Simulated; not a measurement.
**Photoemission of amorphous Ge**

Aim: make a small model of amorphous Ge and see how disorder spreads its core levels and valence spectrum.

Method: DFT, PBEsol, plane-wave PAW, scalar-relativistic; PAW set soft_1.

## Step 1: Starting point

The cell holds 30 atoms: 30 Ge. Cell: a = 8.978 Å, b = 8.978 Å, c = 8.978 Å, α = 90.0°, β = 90.0°, γ = 90.0°. How the cell was made: glass; density 5.0 g/cm³; hottest run set to 2200 K; random start, relaxed, three short dynamics runs, relaxed.

## Step 2: Relaxing the atoms

Random starting positions are first pushed apart, with loose settings.

Contents of input.yaml:

```yaml
crystal:
  lattice:
    - [8.9779155195, 0.0, 0.0]
    - [0.0, 8.9779155195, 0.0]
    - [0.0, 0.0, 8.9779155195]
  atoms:
    - { symbol: Ge, position: [0.2616121342, 0.2984911434, 0.8142257406] }
    - { symbol: Ge, position: [0.0919159421, 0.600100526, 0.7285605268] }
    - { symbol: Ge, position: [0.1879010734, 0.0551466273, 0.2749693679] }
    - { symbol: Ge, position: [0.6574330149, 0.5622656628, 0.1500622633] }
    - { symbol: Ge, position: [0.4326307908, 0.6692972986, 0.4227846733] }
    - { symbol: Ge, position: [0.6331843993, 0.9674359525, 0.6830648223] }
    - { symbol: Ge, position: [0.3916248331, 0.1872525697, 0.3459606656] }
    - { symbol: Ge, position: [0.3181466006, 0.9242168965, 0.4709098854] }
    - { symbol: Ge, position: [0.6937588422, 0.1072073085, 0.1045435584] }
    - { symbol: Ge, position: [0.2019074475, 0.8844496737, 0.6798114615] }
    - { symbol: Ge, position: [0.8492363236, 0.6444362692, 0.4065423977] }
    - { symbol: Ge, position: [0.5165781941, 0.5934435178, 0.8621179849] }
    - { symbol: Ge, position: [0.8293561258, 0.4980560549, 0.6925181318] }
    - { symbol: Ge, position: [0.3390253746, 0.5228285039, 0.216223391] }
    - { symbol: Ge, position: [0.4564306209, 0.8977341471, 0.8351832047] }
    - { symbol: Ge, position: [0.1717770151, 0.1812062262, 0.6038055173] }
    - { symbol: Ge, position: [0.0994111179, 0.4505845356, 0.4884985731] }
    - { symbol: Ge, position: [0.5065514916, 0.9647618089, 0.2266260634] }
    - { symbol: Ge, position: [0.0128310935, 0.2966263297, 0.009805349] }
    - { symbol: Ge, position: [0.6133276765, 0.2854326055, 0.9096330101] }
    - { symbol: Ge, position: [0.9618699582, 0.0594348654, 0.2090597192] }
    - { symbol: Ge, position: [0.5630231833, 0.7706602295, 0.0640242313] }
    - { symbol: Ge, position: [0.903327927, 0.8669729635, 0.7937554154] }
    - { symbol: Ge, position: [0.9439107664, 0.2446600957, 0.6407818595] }
    - { symbol: Ge, position: [0.4225408376, 0.2954200074, 0.6511033852] }
    - { symbol: Ge, position: [0.1957635035, 0.0657042256, 0.8293194985] }
    - { symbol: Ge, position: [0.7278311985, 0.9081867944, 0.2703854733] }
    - { symbol: Ge, position: [0.9889826274, 0.9634961174, 0.9878528399] }
    - { symbol: Ge, position: [0.8230704432, 0.4570588016, 0.2771699675] }
    - { symbol: Ge, position: [0.058781247, 0.2892285601, 0.3232460882] }
kpoints:
  mp_grid: { grid: [1, 1, 1] }
scf:
  occupations: { method: fermi_dirac, width: 0.1 }
  n_extra_bands: 21
hamiltonian:
  xc: pbesol
  pseudopotentials: { kind: paw, paw: { folder: soft_1 }, xc_functional: pbe }
output:
  forces: true
basis:
  ecutwfc: 320
relax:
  f_tol: 0.2
  max_steps: 25
```

Run with:

```bash
$ dft run input.yaml --threads 8 --pin off --max-ram 23552MiB --backend cpu --events-out ev --progress --plain --runs-dir out
```

Numbers of over 12 decimals in the logs are rounded to 6 here.

The program printed:

```text
Warning: basis.ecutwfc = 320 eV is below the records' recommended 420 eV, and the density's cutoff is lower with it unless basis.ecutrho_ratio is high enough to keep the records' density cutoff: compare with a run at a higher cutoff
scf.n_extra_bands = 21 over 210 filled bands (N_el = 420.0): the run solves 231 bands
Engine: dft, aarch64-unknown-linux-gnu
Pseudopotentials: kind: paw
Pseudopotential: Ge, paw, valence charge 14, recommended cutoff 420 eV (normal), soft_1/Ge.paw
Functional definition: PBEsol
  exchange = pbesol_x
  correlation = pbesol_c
Crystal: 30 atoms, lattice volume = 723.647 Å³
Basis set: ecut = 320 eV, 9435 PW (Γ), exchange–correlation on 108×108×108 points (8 copies of the dense FFT grid, shifted against one another)
Bands: 231, of which v1, the nominal top of the filled ones, is band 210 counted from 1 (209 counted from 0)
Symmetry: 1 space group operations
Space group: P1 (ITA 1), of the structure as read, at distance tolerance 9.0e-5 Å
k-points: 1
Non-local potential: Ge, projectors of the file, l = 0: 2, l = 1: 2, l = 2: 3, l = 3: 1
PAW form: soft (Blöchl's): semilocal exchange-correlation on the pseudo side does not see the compensation charge
PAW frozen core: Ge, regenerated for the run's functional, and the local potential with it (the file was generated under x = pbe(κ = 0.804, μ = 0.219515), c = pbe(β = 0.066725))
PAW one-centre angular grid: Ge, 590 points (default); XC on 64 Gauss nodes
Initial density: superposition of atomic densities (chi_scale 0.1, normalization cell)
Initial wavefunctions: pseudopotential atomic-orbital guess
Functional: x = pbesol(κ = 0.804, μ = 0.123457), c = pbesol(β = 0.046)
SCF iter   1: F=—  HF=-127575.764710 eV  |F-HF|=—  |Δ(HF+E_count)|=         —  Δρ=2.80e-2  dr2=1.25e1  ethr=3.10e-3  ⟨swp⟩=6.0  Hψ=860  notcnv=0
preconditioner: auto → LDOS  [metal: Δε(μ)=0.093 eV  Ē_g=20.526 eV  σ=0.100 eV  W_gap=0.23  n_scr=178 (ndim 8)  ℏωp=28.3 eV  f_vac=0.081  D(μ)=19.71/eV (n_scr^D=146)  β→1.0]
SCF iter   2: F=—  HF=-127574.021181 eV  |F-HF|=—  |Δ(HF+E_count)|=    1.74e0  Δρ=1.51e-2  dr2=2.98e0  ethr=2.98e-3  ⟨swp⟩=3.0  Hψ=524  notcnv=0
SCF iter   3: F=—  HF=-127573.294130 eV  |F-HF|=—  |Δ(HF+E_count)|=   7.27e-1  Δρ=4.95e-3  dr2=6.21e-1  ethr=7.09e-4  ⟨swp⟩=3.0  Hψ=475  notcnv=0
SCF iter   4: F=—  HF=-127573.174138 eV  |F-HF|=—  |Δ(HF+E_count)|=   1.20e-1  Δρ=1.63e-3  dr2=7.37e-2  ethr=1.48e-4  ⟨swp⟩=2.0  Hψ=462  notcnv=0
SCF iter   5: F=—  HF=-127573.163817 eV  |F-HF|=—  |Δ(HF+E_count)|=   1.03e-2  Δρ=5.55e-4  dr2=7.70e-3  ethr=1.76e-5  ⟨swp⟩=2.0  Hψ=291  notcnv=0
SCF iter   6: F=—  HF=-127573.162979 eV  |F-HF|=—  |Δ(HF+E_count)|=   8.37e-4  Δρ=1.87e-4  dr2=7.09e-4  ethr=1.83e-6  ⟨swp⟩=2.0  Hψ=443  notcnv=0
SCF iter   7: F=—  HF=-127573.162969 eV  |F-HF|=—  |Δ(HF+E_count)|=   1.06e-5  Δρ=7.05e-5  dr2=1.05e-4  ethr=1.69e-7  ⟨swp⟩=2.0  Hψ=443  notcnv=0
SCF iter   8: F=-127573.162939 eV  HF=-127573.162952 eV  |F-HF|=1.31e-5  |Δ(HF+E_count)|=   1.64e-5  Δρ=2.70e-5  dr2=1.67e-5  ethr=2.38e-8  ⟨swp⟩=2.0  Hψ=727  notcnv=0
SCF 1 converged in 8 iterations: F = -127573.162939 eV  dr2 = 1.67e-5
  greatest PAW one-centre occupation: 0.998 electrons in one spin orbital (limit 2), on the Ge atom at site 15 (counted from 0), in its partial waves of l = 2
relax step   1: F+E_penalty+E_count = -127573.16293928 eV  Δ(F+E_penalty+E_count) = +0.000e0 eV  max|allowed force component| = 7.536e0 eV/Å  Δτ_max = 0.0000 Å  (8 SCF iters, dr2 threshold 1.00e-4 eV, accepted)
Initial density: handed on by an earlier stage of this run
Initial wavefunctions: those handed on with the density
iter 1 solved again at ethr=2.97e-4 eV; its pass at ethr=3.10e-3 eV (dr2=1.25e0 eV) is discarded
SCF iter   1: F=—  HF=-127583.675322 eV  |F-HF|=—  |Δ(HF+E_count)|=         —  Δρ=9.94e-3  dr2=1.24e0  ethr=2.97e-4  ⟨swp⟩=1.0  Hψ=923  notcnv=0
preconditioner: auto → LDOS  [metal: Δε(μ)=0.201 eV  Ē_g=20.520 eV  σ=0.100 eV  W_gap=0.46  n_scr=178 (ndim 8)  ℏωp=28.3 eV  f_vac=0.099  D(μ)=18.15/eV (n_scr^D=122)  β→1.0]
SCF iter   2: F=—  HF=-127583.546164 eV  |F-HF|=—  |Δ(HF+E_count)|=   1.29e-1  Δρ=4.51e-3  dr2=3.19e-1  ethr=2.96e-4  ⟨swp⟩=3.0  Hψ=314  notcnv=0
SCF iter   3: F=—  HF=-127583.469100 eV  |F-HF|=—  |Δ(HF+E_count)|=   7.71e-2  Δρ=1.45e-3  dr2=5.29e-2  ethr=7.59e-5  ⟨swp⟩=2.0  Hψ=461  notcnv=0
SCF iter   4: F=—  HF=-127583.460247 eV  |F-HF|=—  |Δ(HF+E_count)|=   8.85e-3  Δρ=4.41e-4  dr2=5.35e-3  ethr=1.26e-5  ⟨swp⟩=2.0  Hψ=280  notcnv=0
SCF iter   5: F=—  HF=-127583.459542 eV  |F-HF|=—  |Δ(HF+E_count)|=   7.06e-4  Δρ=1.57e-4  dr2=5.44e-4  ethr=1.27e-6  ⟨swp⟩=2.0  Hψ=286  notcnv=0
SCF iter   6: F=-127583.459398 eV  HF=-127583.459453 eV  |F-HF|=5.50e-5  |Δ(HF+E_count)|=   8.82e-5  Δρ=5.44e-5  dr2=6.52e-5  ethr=2.38e-8  ⟨swp⟩=2.0  Hψ=888  notcnv=0
SCF 2 converged in 6 iterations: F = -127583.459398 eV  dr2 = 6.52e-5
  greatest PAW one-centre occupation: 0.998 electrons in one spin orbital (limit 2), on the Ge atom at site 17 (counted from 0), in its partial waves of l = 2
relax step   2: F+E_penalty+E_count = -127583.45939841 eV  Δ(F+E_penalty+E_count) = -1.030e1 eV  max|allowed force component| = 2.864e0 eV/Å  Δτ_max = 0.1937 Å  (6 SCF iters, dr2 threshold 1.00e-4 eV, accepted)
iter 1 solved again at ethr=1.91e-4 eV; its pass at ethr=3.10e-3 eV (dr2=8.00e-1 eV) is discarded
SCF iter   1: F=—  HF=-127588.470118 eV  |F-HF|=—  |Δ(HF+E_count)|=         —  Δρ=8.30e-3  dr2=8.02e-1  ethr=1.91e-4  ⟨swp⟩=1.0  Hψ=776  notcnv=0
preconditioner: auto → LDOS  [insulator: Δε(μ)=0.315 eV  Ē_g=20.470 eV  σ=0.100 eV  W_gap=0.66  n_scr=178 (ndim 8)  ℏωp=28.3 eV  f_vac=0.093  D(μ)=12.25/eV (n_scr^D=80)  ε∞_Penn≈2.9  β→1.0]
SCF iter   2: F=—  HF=-127588.384972 eV  |F-HF|=—  |Δ(HF+E_count)|=   8.51e-2  Δρ=3.19e-3  dr2=1.68e-1  ethr=1.91e-4  ⟨swp⟩=2.0  Hψ=311  notcnv=0
SCF iter   3: F=—  HF=-127588.348411 eV  |F-HF|=—  |Δ(HF+E_count)|=   3.66e-2  Δρ=1.02e-3  dr2=2.55e-2  ethr=4.01e-5  ⟨swp⟩=2.0  Hψ=452  notcnv=0
SCF iter   4: F=—  HF=-127588.343961 eV  |F-HF|=—  |Δ(HF+E_count)|=   4.45e-3  Δρ=2.61e-4  dr2=1.41e-3  ethr=6.06e-6  ⟨swp⟩=2.0  Hψ=280  notcnv=0
SCF iter   5: F=—  HF=-127588.343767 eV  |F-HF|=—  |Δ(HF+E_count)|=   1.94e-4  Δρ=8.46e-5  dr2=1.23e-4  ethr=3.36e-7  ⟨swp⟩=3.0  Hψ=504  notcnv=0
SCF iter   6: F=-127588.343740 eV  HF=-127588.343747 eV  |F-HF|=6.93e-6  |Δ(HF+E_count)|=   2.03e-5  Δρ=2.51e-5  dr2=1.01e-5  ethr=2.38e-8  ⟨swp⟩=2.0  Hψ=870  notcnv=0
SCF 3 converged in 6 iterations: F = -127588.343740 eV  dr2 = 1.01e-5
  greatest PAW one-centre occupation: 0.998 electrons in one spin orbital (limit 2), on the Ge atom at site 18 (counted from 0), in its partial waves of l = 2
[...]
relax step  16: F+E_penalty+E_count = -127600.42710820 eV  Δ(F+E_penalty+E_count) = -2.679e-1 eV  max|allowed force component| = 1.796e-1 eV/Å  Δτ_max = 0.1937 Å  (9 SCF iters, accepted)
relax step  17: F+E_penalty+E_count = -127600.76224034 eV  Δ(F+E_penalty+E_count) = -3.351e-1 eV  max|allowed force component| = 3.298e-1 eV/Å  Δτ_max = 0.1951 Å  (9 SCF iters, accepted)
relax step  18: F+E_penalty+E_count = -127601.05552670 eV  Δ(F+E_penalty+E_count) = -2.933e-1 eV  max|allowed force component| = 2.448e-1 eV/Å  Δτ_max = 0.1974 Å  (6 SCF iters, dr2 threshold 7.26e-5 eV, accepted)
relax step  19: F+E_penalty+E_count = -127601.22075358 eV  Δ(F+E_penalty+E_count) = -1.652e-1 eV  max|allowed force component| = 6.546e-1 eV/Å  Δτ_max = 0.1902 Å  (9 SCF iters, accepted)
relax step  20: F+E_penalty+E_count = -127601.39956686 eV  Δ(F+E_penalty+E_count) = -1.788e-1 eV  max|allowed force component| = 1.941e-1 eV/Å  Δτ_max = 0.1937 Å  (5 SCF iters, dr2 threshold 1.00e-4 eV, accepted)
relax step  21: F+E_penalty+E_count = -127601.39960782 eV  Δ(F+E_penalty+E_count) = -4.097e-5 eV  max|allowed force component| = 1.941e-1 eV/Å  Δτ_max = 0.0000 Å  (6 SCF iters, accepted)
relax step  22: F+E_penalty+E_count = -127601.55230905 eV  Δ(F+E_penalty+E_count) = -1.527e-1 eV  max|allowed force component| = 2.071e-1 eV/Å  Δτ_max = 0.1952 Å  (11 SCF iters, accepted)
relax step  23: F+E_penalty+E_count = -127601.69076390 eV  Δ(F+E_penalty+E_count) = -1.385e-1 eV  max|allowed force component| = 2.048e-1 eV/Å  Δτ_max = 0.1951 Å  (6 SCF iters, dr2 threshold 4.29e-5 eV, accepted)
relax step  24: F+E_penalty+E_count = -127601.78873960 eV  Δ(F+E_penalty+E_count) = -9.798e-2 eV  max|allowed force component| = 1.890e-1 eV/Å  Δτ_max = 0.1958 Å  (6 SCF iters, dr2 threshold 4.11e-5 eV, accepted)
iter 1 solved again at ethr=4.86e-9 eV; its pass at ethr=3.10e-3 eV (dr2=2.04e-5 eV) is discarded
SCF iter   1: F=—  HF=-127601.788564 eV  |F-HF|=—  |Δ(HF+E_count)|=         —  Δρ=3.36e-5  dr2=2.04e-5  ethr=4.86e-9  ⟨swp⟩=1.0  Hψ=568  notcnv=0
preconditioner: auto → Resta (q_TF=auto, 2.492 Å⁻¹)  ε∞=2.8  [insulator: Δε(μ)=0.875 eV  Ē_g=20.865 eV  σ=0.100 eV  W_gap=0.98  n_scr=178 (ndim 8)  ℏωp=28.3 eV  f_vac=0.143  D(μ)=0.75/eV (n_scr^D=0)  ε∞_Penn≈2.8]
SCF iter   2: F=—  HF=-127601.788748 eV  |F-HF|=—  |Δ(HF+E_count)|=   1.84e-4  Δρ=1.92e-5  dr2=6.78e-6  ethr=4.86e-9  ⟨swp⟩=2.0  Hψ=272  notcnv=0
SCF iter   3: F=—  HF=-127601.788749 eV  |F-HF|=—  |Δ(HF+E_count)|=   1.84e-6  Δρ=1.26e-5  dr2=2.13e-6  ethr=1.61e-9  ⟨swp⟩=2.0  Hψ=267  notcnv=0
SCF iter   4: F=—  HF=-127601.788752 eV  |F-HF|=—  |Δ(HF+E_count)|=   2.75e-6  Δρ=7.11e-6  dr2=1.23e-6  ethr=5.06e-10  ⟨swp⟩=2.0  Hψ=283  notcnv=0
SCF iter   5: F=-127601.788753 eV  HF=-127601.788753 eV  |F-HF|=1.92e-7  |Δ(HF+E_count)|=   6.31e-7  Δρ=1.76e-6  dr2=7.57e-8  ethr=2.38e-11  ⟨swp⟩=3.0  Hψ=786  notcnv=0
SCF 25 converged in 5 iterations: F = -127601.788753 eV  dr2 = 7.57e-8
relax step  25: F+E_penalty+E_count = -127601.78875300 eV  Δ(F+E_penalty+E_count) = -1.339e-5 eV  max|allowed force component| = 1.889e-1 eV/Å  Δτ_max = 0.0000 Å  (5 SCF iters, accepted)
SCF converged after 5 iterations
Free energy (F): -127601.788753 eV
Harris-Foulkes:  -127601.788753 eV  (|F-HF|=1.92e-7)
Internal energy: -127601.744305 eV  (E = F + TS)
E sigma→0 (E₀):  -127601.766529 eV
Entropy (-TS):   -0.044448 eV (-1.482 meV/atom)
Fermi energy:    7.295607 eV
--- Per-component energies (eV) ---
  E_band       = -4875.445189
  E_kinetic    = 2757.119133
  E_local      = -77746.963380  (includes V_loc(G=0)·N_el)
  E_nonlocal   = 6511.652874
  E_hartree    = 37078.714989
  E_xc         = -2142.487243
  E_vxc        = -1962.345588  (∫ρ·V_xc dr)
  E_paw        = -59080.690462  (= ΣΔE_a)
  E_vpaw       = -8592.362307  (= ΣTr[D̂ρ^β])
  E_aug_tail   = 0.002228  (compensation charges beyond the density's cutoff)
  E_ewald      = -35006.630576
  E_core_change = 27.538133  (= ΣΔE_core)
  E_smearing   = -0.044448  (= −TS)
  E_closure    = 0.000000  (closes the sum)
  Σ components = -127601.788753   (vs F -127601.788753, Δ=0.00e0)
--- Forces (eV/Å), atoms counted from 1 ---
  atom   1  Ge    -0.03765881     0.02307281     0.04400815
  atom   2  Ge    -0.07914060    -0.06559423     0.01685142
  atom   3  Ge     0.02851141    -0.10599530     0.01102052
  atom   4  Ge    -0.05027589     0.16686108    -0.03735160
  atom   5  Ge     0.05022035     0.00155311    -0.05968763
  atom   6  Ge    -0.10528510    -0.03260448    -0.10069667
  atom   7  Ge     0.08786920    -0.08060089    -0.02444948
  atom   8  Ge     0.01199808     0.02043699     0.07465107
  atom   9  Ge     0.07903807     0.03636851    -0.01342827
  atom  10  Ge     0.06561169    -0.05723816    -0.02298759
  atom  11  Ge     0.04223106     0.03452733     0.18894755
  atom  12  Ge    -0.03571518     0.02159590     0.03632925
  atom  13  Ge     0.03109924    -0.02783987    -0.02284851
  atom  14  Ge    -0.04685782     0.02160149    -0.03698589
  atom  15  Ge     0.04319507    -0.04856174     0.04030792
  atom  16  Ge     0.01056855     0.01990232     0.01401354
  atom  17  Ge     0.00416798     0.01455535     0.06710379
  atom  18  Ge     0.00170839    -0.07856453    -0.03143480
  atom  19  Ge     0.08785881     0.03594884    -0.11803443
  atom  20  Ge    -0.01512124     0.11451793     0.04896271
  atom  21  Ge    -0.00739605    -0.05099879    -0.02523484
  atom  22  Ge    -0.13829865     0.18022168    -0.15973409
  atom  23  Ge    -0.02364203     0.00095189    -0.02382869
  atom  24  Ge     0.02032685     0.04180434     0.03462894
  atom  25  Ge     0.01133572    -0.14270604    -0.00254668
  atom  26  Ge     0.08323102     0.01236732    -0.03215502
  atom  27  Ge    -0.05193216     0.07573582     0.03316817
  atom  28  Ge    -0.07654458     0.03030230     0.05044642
  atom  29  Ge     0.03020053    -0.06034056     0.01697691
  atom  30  Ge    -0.02138114    -0.10119048     0.03392002
  max |Σ_I F_I| component: 8.99e-5 eV/Å
--- Relaxed structure (25 steps of the walk, 25 accepted, 0 SCFs on fresh bases) ---
  F+E_penalty+E_count = -127601.78875300 eV   max|allowed force component| = 1.889e-1 eV/Å
  atoms:
    - { symbol: Ge, position: [0.230066, 0.315748, 0.776174] }
    - { symbol: Ge, position: [0.044325, 0.540556, 0.723683] }
    - { symbol: Ge, position: [0.105693, 0.075102, 0.262569] }
    - { symbol: Ge, position: [0.596245, 0.522641, 0.124183] }
    - { symbol: Ge, position: [0.535395, 0.539397, 0.460354] }
    - { symbol: Ge, position: [0.630153, 1.025639, 0.720943] }
    - { symbol: Ge, position: [0.573431, 0.234743, 0.405910] }
    - { symbol: Ge, position: [0.445111, 0.774067, 0.597579] }
    - { symbol: Ge, position: [0.583804, 0.198285, 0.062126] }
    - { symbol: Ge, position: [0.179486, 0.843670, 0.701906] }
    - { symbol: Ge, position: [0.741384, 0.714981, 0.403319] }
    - { symbol: Ge, position: [0.574300, 0.540144, 0.828816] }
    - { symbol: Ge, position: [0.785406, 0.675836, 0.708679] }
    - { symbol: Ge, position: [0.388463, 0.370439, 0.224629] }
    - { symbol: Ge, position: [0.544445, 0.822795, 0.873319] }
    - { symbol: Ge, position: [0.232396, 0.107653, 0.559907] }
    - { symbol: Ge, position: [-0.018663, 0.389648, 0.471179] }
    - { symbol: Ge, position: [0.386589, 1.034468, 0.173608] }
    - { symbol: Ge, position: [-0.030702, 0.355506, -0.054936] }
    - { symbol: Ge, position: [0.691887, 0.278439, 0.814362] }
    - { symbol: Ge, position: [0.800328, 0.052755, 0.169268] }
    - { symbol: Ge, position: [0.605894, 0.832530, 0.161940] }
    - { symbol: Ge, position: [0.919908, 0.935733, 0.757936] }
    - { symbol: Ge, position: [0.961651, 0.220686, 0.687644] }
    - { symbol: Ge, position: [0.476751, 0.341681, 0.650246] }
    - { symbol: Ge, position: [0.333993, 0.050335, 0.839085] }
    - { symbol: Ge, position: [0.581981, 0.952292, 0.438692] }
    - { symbol: Ge, position: [1.075139, 1.052106, 0.982218] }
    - { symbol: Ge, position: [0.792146, 0.354118, 0.238573] }
    - { symbol: Ge, position: [0.086737, 0.359803, 0.208635] }
```

Elapsed: 36 s, on 8 threads of Arm Neoverse V1, shared host; peak memory 0.73 GiB.

Step by step (22 of 25):

| step | energy less that of the first step (eV) | largest force component (eV/Å) |
| --- | --- | --- |
| 1 | 0.0000 | 7.5361 |
| 2 | -10.2965 | 2.8636 |
| 3 | -15.1808 | 1.5924 |
| 4 | -18.1837 | 0.8208 |
| 6 | -21.1026 | 0.6166 |
| 7 | -22.2695 | 0.6297 |
| 8 | -23.0258 | 0.4962 |
| 9 | -23.8077 | 0.5557 |
| 10 | -24.5512 | 0.4928 |
| 11 | -25.3010 | 0.4101 |
| 12 | -25.9315 | 0.3772 |
| 14 | -26.6871 | 0.2696 |
| 15 | -26.9963 | 0.2197 |
| 16 | -27.2642 | 0.1796 |
| 17 | -27.5993 | 0.3298 |
| 18 | -27.8926 | 0.2448 |
| 19 | -28.0578 | 0.6546 |
| 20 | -28.2366 | 0.1941 |
| 22 | -28.3894 | 0.2071 |
| 23 | -28.5278 | 0.2048 |
| 24 | -28.6258 | 0.1890 |
| 25 | -28.6258 | 0.1890 |

The atoms that moved most (Å):

| atom | dx | dy | dz | length |
| --- | --- | --- | --- | --- |
| Ge8 | 1.140 | -1.348 | 1.137 | 2.100 |
| Ge27 | -1.309 | 0.396 | 1.511 | 2.038 |
| Ge7 | 1.632 | 0.426 | 0.538 | 1.771 |
| Ge13 | -0.395 | 1.596 | 0.145 | 1.651 |
| Ge5 | 0.923 | -1.166 | 0.337 | 1.525 |
| Ge21 | -1.450 | -0.060 | -0.357 | 1.495 |
| Ge14 | 0.444 | -1.368 | 0.075 | 1.440 |
| Ge9 | -0.987 | 0.818 | -0.381 | 1.337 |

This step gave:

```yaml
free_energy: -127601.7888 eV
energy_at_zero_smearing: -127601.7665 eV
smearing_term_ts: 0.04445 eV
fermi_energy: 7.296 eV
gap_by_band_count: 0.8755 eV
symmetry_operations: 1
```

The relaxation ends 954 meV an atom lower, with a largest force component of 0.19 eV/Å.

(Part 1 of 6 ends here.)

[Logs are printed without paths, hosts, clocks, repeated set-up lines and the standing remarks that a program may print on its own settings, such as how far it seeks lower states.]

[Hosts, paths, dates, database ids (printed as entryN), source tags and the programs' standing remarks are cut or masked in the printed files.]

[Maps of the electrostatic potential energy from the program leave out the sawtooth potential of an applied field or a dipole correction, so their vacuum need not be flat; work functions include it.]
